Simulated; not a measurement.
# Be (P6_3/mmc): electron–phonon coupling and resistivity, part 2 of 4

How good a conductor is Be (P6_3/mmc) when only phonons scatter, and how much computing does the answer need?

DFT PBE, scalar-relativistic, plane waves, PAW.

So far. Step 2 (Relaxation): The largest force is now zero by symmetry and the largest stress component 0.027 GPa. Step 3 (Tight relaxation): The largest force is now zero by symmetry and the largest stress component 0.0079 GPa, small enough for phonons. The relaxed cell has a = 2.259, c = 3.576 Å (conventional setting).

### 4. Phonons by linear response: q 2×2×1, k 8×8×4

Before any scattering is computed, the phonons show whether the structure is a minimum.

The input, input.yaml:

```yaml
crystal:
  lattice:
    - [2.2588336334, 0.0, 0.0]
    - [-1.1294168167, 1.9562073094, 0.0]
    - [0.0, 0.0, 3.575961823]
  atoms:
    - { symbol: Be, position: [0.3333333333, 0.6666666667, 0.25] }
    - { symbol: Be, position: [0.6666666667, 0.3333333333, 0.75] }
kpoints:
  mp_grid: { grid: [8, 8, 4] }
hamiltonian:
  xc: pbe
scf:
  occupations: { method: methfessel_paxton, width: 0.2 }
output:
  eigenvalues: true
phonons:
  method: dfpt
  qmesh: [2, 2, 1]
  temperatures: { t_max: 1000, t_step: 50 }
  qpath:
    path:
      - [[0.0, 0.0, 0.0], [0.5, 0.0, 0.0], [0.33333333, 0.33333333, 0.0], [0.0, 0.0, 0.0], [0.0, 0.0, 0.5], [0.5, 0.0, 0.5], [0.33333333, 0.33333333, 0.5], [0.0, 0.0, 0.5]]
      - [[0.5, 0.0, 0.5], [0.5, 0.0, 0.0]]
      - [[0.33333333, 0.33333333, 0.5], [0.33333333, 0.33333333, 0.0]]
    npoints: 10
```

On the command line:

```
dft run input.yaml --threads 4 --pin off --max-ram 10240MiB --backend cpu --events-out ev --progress --plain --runs-dir out
```

Numbers of over 12 decimals in the logs are rounded to 6 here.

Log:

```text
[...]
Crystal: 2 atoms, lattice volume = 15.801 Å³
Basis set: ecut = 420 eV, 311 PW (Γ), exchange–correlation on 32×32×48 points (8 copies of the dense FFT grid, shifted against one another)
Bands: 6, of which v1, the nominal top of the filled ones, is band 2 counted from 1 (1 counted from 0)
Symmetry: 24 space group operations
k-points: 30 of 256
[...]
SCF iter   1: F=—  HF=-185.487488 eV  |F-HF|=—  |Δ(HF+E_count)|=         —  Δρ=4.02e-3  dr2=1.76e-3  ethr=1.77e-3  ⟨swp⟩=5.0  Hψ=1508  notcnv=0
[...]
SCF iter   6: F=-185.487329 eV  HF=-185.487329 eV  |F-HF|=5.68e-14  |Δ(HF+E_count)|=  6.03e-12  S|Δr|=    0.00e0  Δρ=2.46e-8  dr2=3.48e-14  ethr=1.00e-12  ⟨swp⟩=4.0  Hψ=470  notcnv=0
SCF 1 converged in 6 iterations: F = -185.487329 eV  dr2 = 3.48e-14
[...]
NSCF: frozen V_eff on 30 k-points
[...]
DFPT response loops at q = (0, 0, 0) (fractional): preconditioner auto → Kerker (q_TF=auto, 2.170 Å⁻¹) (partly filled bands, converged f_vac=0.000); β = 1.00, the filter's whole step (`scf.mixing.beta` (0.50) is not read by the response loops under this deck's `scf.mixing.preconditioner`; to damp them name `kerker` or `kerker_dos`, under which they read `scf.mixing.beta`, and type it under 1.00, their step now; both keys bind the ground state too); Broyden in place of MSR1
[...]
SCF converged after 6 iterations
Stability not checked: this state was not tested for a lower state beside it, because cold or Methfessel-Paxton smearing, or corrected tetrahedra, fill the levels in a way that the test cannot read (fill_not_monotonic; see scf.lower_state_search)
Free energy (F): -185.487329 eV
[...]
Internal energy: -185.485629 eV  (E = F + TS)
E sigma→0 (E₀):  -185.486904 eV
Entropy (-TS):   -0.001700 eV (-0.850 meV/atom)
Fermi energy:    8.874652 eV
Step filling:    the computed levels leave a gap of 0.0769 eV = 0.4 smearing widths at the electron count; against every level under it full and every level over it empty, smearing changes F+E_penalty+E_count by -0.945 meV and its σ→0 estimate by -0.520 meV
[...]
--- Band table (eV; the first three rows and the last of 30) ---
[...]
--- Phonons (Γ-DFPT): 2 representative perturbations + reference (Σ response iterations 6) ---
  ASR residual: 2.714e-4 → 0.000e0 eV/Å²; symmetrization residual: 7.105e-15 eV/Å²
  ASR residual per site (eV/Å²): 2.71e-4 2.71e-4
  Γ frequencies (cm⁻¹): 0.00 0.00 0.00 457.69 457.69 709.63
--- Phonons (arbitrary-q DFPT): 2 irreducible q on the 2×2×1 mesh ---
  q = [0.0000, 0.0000, 0.0000] (star 1, of the zone-centre solve; hermiticity 8.51e-16, symmetrization 1.06e-15): -0.00 -0.00 0.00 457.69 457.69 709.63
  q = [0.0000, -0.5000, 0.0000] (star 3, 3 solved perturbations on 63 of 256 k-point pairs; hermiticity 1.71e-9, symmetrization 4.01e-9): 316.18 406.80 548.72 564.76 584.90 602.80
  sum rule: each row above includes the acoustic sum rule's correction from the zone centre's row sums; it moved no ω² by more than (2.86 cm⁻¹)²
  mesh force constants: q→R imaginary residual 1.24e-17; ASR residual 2.714e-4 → 0.000e0 eV/Å²; symmetrization residual 8.882e-15 eV/Å²
  interpolated dispersion: 93 rows × 6 modes
  density of states and harmonic sums: on the 32×32×17 q-mesh, interpolated from the force constants of a 2×2×1 supercell (no non-analytic term)
  largest difference from the sums on the solved wave vectors: F 6.37e-2 eV, S 1.28e-4 and C_V 6.45e-5 eV/K
  zero-point energy: 0.176519 eV/cell   skipped modes (ω ≤ 0): 3   left out of the sums: 2.87e-5 of the cell's modes: C_V's classical limit lies that fraction below 3 k_B per atom; for a crystal, a wire or a layer, F and S can be off by more, and a phonons.interpolated_qmesh denser along its periods is the remedy for the sampling
```

The job ended after 0.86 s (4 threads of Intel Xeon Platinum 8488C (Sapphire Rapids), shared host; peak memory 0.38 GiB; 2.4 s of CPU time).

This step gave:

```
zero point energy                                                              : 0.1765 eV/cell
share of imaginary modes in the plain interpolation between solved wavevectors : 0
highest frequency, solved or plainly interpolated                              : 709.6 cm⁻¹
Debye temperature (second moment)                                              : 905 K
```

Solved on the 2×2×1 mesh alone; all other wavevectors are interpolated, and an axis with one point has no dispersion of its own. Phonon branches along the path, in cm⁻¹:

| point | branch 1 | branch 2 | branch 3 | branch 4 | branch 5 | branch 6 |
| --- | --- | --- | --- | --- | --- | --- |
| Γ | 0 | 0 | 0 | 458 | 458 | 710 |
| halfway | 176 | 284 | 389 | 516 | 553 | 649 |
| M | 316 | 407 | 549 | 565 | 585 | 603 |
| halfway | 353 | 455 | 520 | 569 | 590 | 596 |
| K | 441 | 441 | 522 | 567 | 567 | 609 |
| halfway | 209 | 335 | 425 | 535 | 567 | 629 |
| Γ | 0 | 0 | 0 | 458 | 458 | 710 |
| halfway | 175 | 175 | 272 | 423 | 423 | 656 |
| A | 324 | 324 | 324 | 324 | 502 | 502 |
| halfway | 416 | 416 | 476 | 476 | 478 | 478 |
| L | 448 | 448 | 492 | 492 | 594 | 594 |
| halfway | 444 | 444 | 520 | 520 | 589 | 589 |
| H | 441 | 441 | 567 | 567 | 567 | 567 |
| halfway | 444 | 444 | 469 | 469 | 503 | 503 |
| A | 324 | 324 | 324 | 324 | 502 | 502 |
| jump to L | 448 | 448 | 492 | 492 | 594 | 594 |
| halfway | 360 | 434 | 521 | 544 | 588 | 600 |
| M | 316 | 407 | 549 | 565 | 585 | 603 |
| jump to H | 441 | 441 | 567 | 567 | 567 | 567 |
| halfway | 441 | 441 | 535 | 567 | 567 | 597 |
| K | 441 | 441 | 522 | 567 | 567 | 609 |

The phonon branches as a text plot (rows in cm⁻¹):

```
    695 |***                ****
    665 |   *             **    *
    636 |    *
    606 |     ************       *        **             **** ***
    577 |    * ******** **               *  ******       ********
    547 |     ****    *****       *     *     * * *       *****
    517 |   **    ******* **           *    **   * *     **    **
    488 | *** *     * ** * **      ****  ***      * ******
    458 |**  *     *         ***  *    ******    ****    *
    429 |         *  *  *       *     **     ****         ** ****
    399 |      ***  * *  *       *   *              **   *  *
    370 |     *    *      *      *  **               **   *
    340 |    *    *    *          ***                 **   *
    310 |   *   **      *         *                     *   *
    281 |      *          **    *
    251 |  *  *          *       *
    222 |   **             *
    192 |  *                *
    163 | *               *     *
    133 | * *              **
    103 |  *                 * *
     74 |**                 ** *
     44 |*                   *
     15 |                     *
         Γ      M    K        Γ   A       L    H       A|L M|H  K
```

Lowest modes at the softest wavevector of the mesh. Modes at q = (0.500, 0.500, 0.000):

| mode | frequency (cm⁻¹) |
| --- | --- |
| 1 | 316.2 |
| 2 | 406.8 |
| 3 | 548.7 |
| 4 | 564.8 |
| 5 | 584.9 |
| 6 | 602.8 |

Displacements in mode 1 (316.2 cm⁻¹), the largest set to 1, in the home cell:
```
Be1  0.00  0.00 -1.00
Be2  0.00  0.00  1.00
```

Displacements in mode 5 (584.9 cm⁻¹), the largest set to 1, in the home cell:
```
Be1 -1.00  0.58  0.00
Be2  1.00 -0.58  0.00
```

Among the solved wavevectors the lowest mode, translations apart, is 316 cm⁻¹, so these are real on this k mesh.

### 5. Electron–phonon run: q 2×2×1, k 8×8×4, scattering 12×12×8

A first run on coarse meshes.

input.yaml: that of step 4 with these lines changed.

```diff
@@ -26 +26,6 @@
     npoints: 10
+  electrical_resistivity:
+    mesh: [12, 12, 8]
+    temperatures: [20.0, 50.0, 80.0, 100.0, 150.0, 200.0, 273.0, 300.0, 400.0, 500.0, 600.0, 800.0]
+  superconductivity: { mesh: [12, 12, 8], eliashberg_equations: false }
+  electron_occupations: "off"
```

Log:

```text
[...]
Crystal: 2 atoms, lattice volume = 15.801 Å³
Basis set: ecut = 420 eV, 311 PW (Γ), exchange–correlation on 32×32×48 points (8 copies of the dense FFT grid, shifted against one another)
Bands: 6, of which v1, the nominal top of the filled ones, is band 2 counted from 1 (1 counted from 0)
Symmetry: 24 space group operations
k-points: 30 of 256
[...]
SCF iter   1: F=—  HF=-185.487488 eV  |F-HF|=—  |Δ(HF+E_count)|=         —  Δρ=4.02e-3  dr2=1.76e-3  ethr=1.77e-3  ⟨swp⟩=5.0  Hψ=1508  notcnv=0
[...]
SCF iter   6: F=-185.487329 eV  HF=-185.487329 eV  |F-HF|=5.68e-14  |Δ(HF+E_count)|=  6.03e-12  S|Δr|=    0.00e0  Δρ=2.46e-8  dr2=3.48e-14  ethr=1.00e-12  ⟨swp⟩=4.0  Hψ=470  notcnv=0
SCF 1 converged in 6 iterations: F = -185.487329 eV  dr2 = 3.48e-14
[...]
SCF iter   1: F=—  HF=-185.487488 eV  |F-HF|=—  |Δ(HF+E_count)|=         —  Δρ=4.02e-3  dr2=1.76e-3  ethr=1.77e-3  ⟨swp⟩=5.0  Hψ=1508  notcnv=0
[...]
SCF iter   6: F=-185.487329 eV  HF=-185.487329 eV  |F-HF|=5.68e-14  |Δ(HF+E_count)|=  6.03e-12  S|Δr|=    0.00e0  Δρ=2.51e-8  dr2=3.76e-14  ethr=1.00e-12  ⟨swp⟩=2.0  Hψ=328  notcnv=0
SCF 2 converged in 6 iterations: F = -185.487329 eV  dr2 = 3.76e-14
[...]
SCF converged after 6 iterations
[...]
Free energy (F): -185.487329 eV
[...]
Internal energy: -185.485629 eV  (E = F + TS)
E sigma→0 (E₀):  -185.486904 eV
Entropy (-TS):   -0.001700 eV (-0.850 meV/atom)
Fermi energy:    8.874652 eV
[...]
--- Band table (eV; the first three rows and the last of 30) ---
[...]
ASR residual: 2.715e-4 → 0.000e0 eV/Å²; symmetrization residual: 7.105e-15 eV/Å²
  ASR residual per site (eV/Å²): 2.71e-4 2.71e-4
  Γ frequencies (cm⁻¹): 0.00 0.00 0.00 457.69 457.69 709.63
--- Phonons (arbitrary-q DFPT): 2 irreducible q on the 2×2×1 mesh ---
[...]
interpolated dispersion: 93 rows × 6 modes
[...]
--- Electrical resistivity: potentials and phonons of a 2×2×1 supercell ---
  scattering by harmonic phonons alone, with no dipole-dipole term; scattering by other electrons, impurities, surfaces and spin disorder is left out, and so is spin–orbit coupling
  the resistivity is that of a variational response, whose dependence on the energy is improved iteratively
  at the Fermi level of each mesh (of a tensor a third of its trace):
           mesh   spin    states/(eV spin)  plasma energy (eV)         λ      λ_tr    ħω_log (meV)
        12×12×8                     0.0552              5.1334    0.1625    0.1588          54.199
          6×6×4                     0.0774              5.2681    0.2194    0.2075          54.713
  resistivity on the deck's mesh, µΩ·cm:
     T (K)       trace/3  mesh converged            xx            yy            zz    lowest order   relaxation time
     20.00     2.2298e-4              no     2.2794e-4     2.2794e-4     2.1307e-4       2.1305e-3         3.6454e-4
     50.00     2.0345e-2              no     1.7611e-2     1.7611e-2     2.5814e-2       3.8857e-2         2.4646e-2
     80.00     1.0887e-1              no     8.0705e-2     8.0705e-2     1.6521e-1       1.6657e-1         1.2439e-1
    100.00     2.3656e-1              no     1.6363e-1     1.6363e-1     3.8243e-1       3.4448e-1         2.6197e-1
    150.00     9.2654e-1              no     5.8698e-1     5.8698e-1      1.6056e0        1.2333e0         9.7752e-1
    200.00      2.1771e0              no      1.3416e0      1.3416e0      3.8482e0        2.6493e0          2.2511e0
    273.00      4.6329e0              no      2.8276e0      2.8276e0      8.2434e0        5.1527e0          4.7363e0
    300.00      5.6231e0              no      3.4295e0      3.4295e0      1.0010e1        6.1236e0          5.7369e0
    400.00      9.3331e0              no      5.6960e0      5.6960e0      1.6607e1        9.7245e0          9.4845e0
    500.00      1.2934e1              no      7.9110e0      7.9110e0      2.2981e1        1.3243e1          1.3123e1
    600.00      1.6404e1              no      1.0058e1      1.0058e1      2.9097e1        1.6673e1          1.6630e1
    800.00      2.3080e1              no      1.4219e1      1.4219e1      4.0801e1        2.3355e1          2.3381e1
  mean free path at 20 K (of a tensor a third of its trace): 3088488 nm by what each carries, 1271247 by the Fermi surface alone
  Hall coefficient in a weak field at 20 K (a third of the trace): 9.455e-9 m³/C (how far it moves between the two finest meshes is not known); by each state's relaxation time: 2.347e-8 m³/C; by a constant relaxation time: 6.162e-10 m³/C
[...]
the resistivity times a path that all electrons share, by the Fermi surface of the deck's mesh alone (a third of the trace): 2.788e-15 Ω·m²
  not converged in the mesh (λ; λ_tr; the resistivity at 20 K by 88.88 %; the resistivity at 50 K by 24.34 %; the resistivity at 80 K by 22.96 %; the resistivity at 100 K by 31.77 %; the resistivity at 150 K by 42.16 %; the resistivity at 200 K by 45.77 %; the resistivity at 273 K by 46.50 %; the resistivity at 300 K by 46.37 %; the resistivity at 400 K by 45.67 %; the resistivity at 500 K by 45.07 %; the resistivity [...]
  vibrations of 4 cells: unjudged by the run; compare a larger repeat
  the changes of the potential over all sites missed a rigid shift's by 0.00 % (the site terms' by 0.00 %)
  between the force constants' wavevectors the phonons are obtained by Fourier interpolation alone: phonons.electron_occupations is off
--- Superconductivity: potentials and phonons of a 2×2×1 supercell ---
  pairing by harmonic phonons, in the closed forms alone; spin fluctuations are left out, and so is spin–orbit coupling
           mesh         λ    ħω_log (meV)  μ* declared at (meV)
        12×12×8    0.1625          54.199               60.665
          6×6×4    0.2194          54.713               60.065
  λ by the species' shares of the modes' patterns: Be 0.1625
  transition temperature on the deck's mesh (K), isotropic and anisotropic, restricted to the Fermi surface (FSR) and over the full bandwidth (FBW), and the last with the density of states resolved in a narrower window:
        μ*   McMillan   Allen–Dynes      iso. FSR      iso. FBW    aniso. FSR    aniso. FBW  narrow window
      0.08      0.000         0.000             -             -             -             -              -
      0.10      0.000         0.000             -             -             -             -              -
      0.12      0.000         0.000             -             -             -             -              -
      0.13      0.000         0.000             -             -             -             -              -
      0.14      0.000         0.000             -             -             -             -              -
      0.16          -             -             -             -             -             -              -
      0.20          -             -             -             -             -             -              -
  not judged without the Eliashberg equations: between neighbouring meshes, the two finest first, λ moves by 34.96 %
  vibrations of 4 cells: unjudged by the run; compare a larger repeat
[...]
```

The job ended after 7.1 s (4 threads; peak memory 0.44 GiB).

This step gave:

```yaml
resistivity_at_300_k: 5.623 μΩ cm, mean of the axes
coupling_constant_lambda: 0.1625
density_of_states_at_the_fermi_level: 0.05524 states/eV a spin and cell
log_mean_phonon_energy_omega_log: 54.2 meV
transport_coupling_constant_lambda_tr: 0.1609, 0.1609, 0.1545 (xx, yy, zz)
drude_plasma_energy: 5.825, 5.825, 3.345 eV (xx, yy, zz)
resistivity_times_mean_free_path: 18.19, 18.19, 47.24 × 10⁻¹⁶ Ω m² (xx, yy, zz)
second_moment_phonon_energy_omega: 60.66 meV
coupling_lambda_by_branch: 0.0253, 0.02, 0.0324, 0.0216, 0.0339, 0.0293 (branches by rank of frequency)
```

The Eliashberg function α²F has structure finer than the step of the table below, so its rows give means over 2.5 meV, whole bins alone (the curve runs from 0.344 to 87.6 meV). Peaks (meV: height): α²F 69.77: 0.303, 71.83: 0.455, 74.58: 0.351; α²F tr 69.77: 0.294, 71.83: 0.463, 74.58: 0.399.

Eliashberg function α²F against phonon energy; means over each step:

| phonon energy (meV) | α²F | α²F tr |
| --- | --- | --- |
| 2.5 | 0 | 0 |
| 5.0 | 1.2e-4 | 1.6e-4 |
| 7.5 | 6.4e-4 | 7.5e-4 |
| 10.0 | 0.00157 | 0.00181 |
| 12.5 | 0.00261 | 0.00282 |
| 15.0 | 0.00369 | 0.00375 |
| 17.5 | 0.00547 | 0.00490 |
| 20.0 | 0.00713 | 0.00612 |
| 22.5 | 0.00838 | 0.00703 |
| 25.0 | 0.0100 | 0.00814 |
| 27.5 | 0.0122 | 0.00971 |
| 30.0 | 0.0142 | 0.0115 |
| 32.5 | 0.0167 | 0.0140 |
| 35.0 | 0.0201 | 0.0176 |
| 37.5 | 0.0253 | 0.0226 |
| 40.0 | 0.0330 | 0.0294 |
| 42.5 | 0.0356 | 0.0328 |
| 45.0 | 0.0384 | 0.0358 |
| 47.5 | 0.0427 | 0.0397 |
| 50.0 | 0.0489 | 0.0474 |
| 52.5 | 0.0500 | 0.0504 |
| 55.0 | 0.0552 | 0.0559 |
| 57.5 | 0.0698 | 0.0682 |
| 60.0 | 0.0685 | 0.0642 |
| 62.5 | 0.121 | 0.120 |
| 65.0 | 0.151 | 0.155 |
| 67.5 | 0.202 | 0.206 |
| 70.0 | 0.251 | 0.255 |
| 72.5 | 0.335 | 0.349 |
| 75.0 | 0.189 | 0.198 |
| 77.5 | 0.0405 | 0.0244 |
| 80.0 | 0.0220 | 0.0139 |
| 82.5 | 0.00991 | 0.00852 |
| 85.0 | 0.00421 | 0.00556 |

Resistivity, by row:

| T (K) | ρ_xx (μΩ cm) | ρ_yy | ρ_zz | ρ by Ziman's lowest order, mean | ρ by relaxation times, mean | within 2 % of the coarser mesh |
| --- | --- | --- | --- | --- | --- | --- |
| 20 | 2.28e-4 | 2.28e-4 | 2.13e-4 | 0.002131 | 3.65e-4 | no |
| 50 | 0.01761 | 0.01761 | 0.02581 | 0.03886 | 0.02465 | no |
| 80 | 0.08071 | 0.08071 | 0.1652 | 0.1666 | 0.1244 | no |
| 100 | 0.1636 | 0.1636 | 0.3824 | 0.3445 | 0.262 | no |
| 150 | 0.587 | 0.587 | 1.606 | 1.233 | 0.9775 | no |
| 200 | 1.342 | 1.342 | 3.848 | 2.649 | 2.251 | no |
| 273 | 2.828 | 2.828 | 8.243 | 5.153 | 4.736 | no |
| 300 | 3.43 | 3.43 | 10.01 | 6.124 | 5.737 | no |
| 400 | 5.696 | 5.696 | 16.61 | 9.725 | 9.485 | no |
| 500 | 7.911 | 7.911 | 22.98 | 13.24 | 13.12 | no |
| 600 | 10.06 | 10.06 | 29.1 | 16.67 | 16.63 | no |
| 800 | 14.22 | 14.22 | 40.8 | 23.36 | 23.38 | no |

By its own test the run is not converged in the mesh. λ = 0.163 and 5.62 μΩ cm at 300 K. The run's own test puts 46 % between its two finest meshes on the component of the resistivity at 300 K that moves most, so it is not converged. By the run's own test λ moves by 35 % between its two finest scattering meshes.

(Part 2 of 4 ends here.)

[Logs are printed without paths, hosts, clocks, repeated set-up lines and the standing remarks that a program may print on its own settings, such as how far it seeks lower states.]

[Hosts, paths, dates, database ids (printed as entryN), source tags and the programs' standing remarks are cut or masked in the printed files.]
